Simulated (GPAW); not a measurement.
Consider zinc-blende (ZnTe)1-x(CdTe)x, x = 0.125.

```xyz
16
Lattice="0.0000 6.1511 6.1511 6.1511 0.0000 6.1511 6.1511 6.1511 0.0000" Properties=species:S:1:pos:R:3 pbc="T T T"
Zn    0.0070    6.1491    6.1537
Te    1.5376    1.5409    1.5373
Zn    3.0869    3.0909    0.0221
Te    4.6237    4.6283    1.5534
Zn    9.2124    6.1484    3.0699
Te    4.6714    1.4658    4.5487
Zn    6.1535    9.2191    9.2202
Te    7.6930    4.5986    4.6079
Zn    6.1586    9.2189    3.0822
Te    1.4895    4.6774    4.5503
Zn    3.0953    6.1756    3.0896
Te    4.6261    7.6992    4.6327
Cd    9.2288    9.2185    6.1493
Te    4.6725    4.6648    7.7536
Zn    6.1524    6.1267    6.1391
Te    7.6296    7.6146    7.7419
```

Absorber: atom 2, with 3 Zn at 2.66 Å and 1 Zn at 2.66 Å (tetrahedral). Method: GPAW, PBE, excited-electron core hole (neutral cell), 16-atom cell with 8.7 Å between holes, 3×3×3 k points, dipole transitions, Gaussian full width 9.89 eV.

Q: What does the Te K edge look like?

Main maxima up to 23 eV above the zero (height): 7.0 eV (1.13) and 20.0 eV (1.03). A K edge sees empty p states on the absorber. 

The Te K spectrum (energy from the bottom of the conduction band, which holds the excited electron; intensity scaled to a mean of 1 over the first 20 eV):

| E (eV) | intensity |
| --- | --- |
| -2.0 | 0.36 |
| -1.0 | 0.47 |
| 0.0 | 0.59 |
| 1.0 | 0.72 |
| 2.0 | 0.83 |
| 3.0 | 0.94 |
| 4.0 | 1.02 |
| 5.0 | 1.08 |
| 6.0 | 1.12 |
| 7.0 | 1.13 |
| 8.0 | 1.12 |
| 9.0 | 1.09 |
| 10.0 | 1.06 |
| 11.0 | 1.03 |
| 12.0 | 1.01 |
| 13.0 | 0.99 |
| 14.0 | 0.98 |
| 15.0 | 0.98 |
| 16.0 | 0.99 |
| 17.0 | 1.00 |
| 18.0 | 1.01 |
| 19.0 | 1.02 |
| 20.0 | 1.03 |
| 21.0 | 1.02 |
| 22.0 | 1.01 |
| 23.0 | 1.00 |
| 24.0 | 0.98 |
| 25.0 | 0.96 |
| 26.0 | 0.94 |
| 27.0 | 0.92 |
| 28.0 | 0.90 |

The script folds with a Gaussian, whereas the core hole's own line is a Lorentzian, so the onset is too steep and the first peak too high.

Measured cost of the runs behind these results (GPAW, PBE, Zn7CdTe8, 16 atoms, cutoff 400 eV), all on 4 MPI ranks of Arm Neoverse V2, shared host:

| run | k-mesh | spectrum's k-mesh | empty bands | core hole | wall time |
| --- | --- | --- | --- | --- | --- |
| SCF | 2×2×2 | – | – | – | 51 s |
| core-level spectrum | 3×3×3 | 3×3×3 | 237 | XCH | 6.6 min |

[Banner, clock and machine lines of the logs are left out without a mark of their own.]

[Logs are printed without paths, hosts, clocks, repeated set-up lines and the standing remarks that a program may print on its own settings, such as how far it seeks lower states.]

[Hosts, paths, dates, database ids (printed as entryN), source tags and the programs' standing remarks are cut or masked in the printed files.]

[Lists of maxima count a maximum above −3 eV only where it reaches 4 % of the highest in the window and stands out from its surroundings by 2 % of it (1.5 % where it reaches 55 %); shoulders and weaker maxima are passed over, and of the rest the first, up to two pre-edge ones and the few strongest are named.]
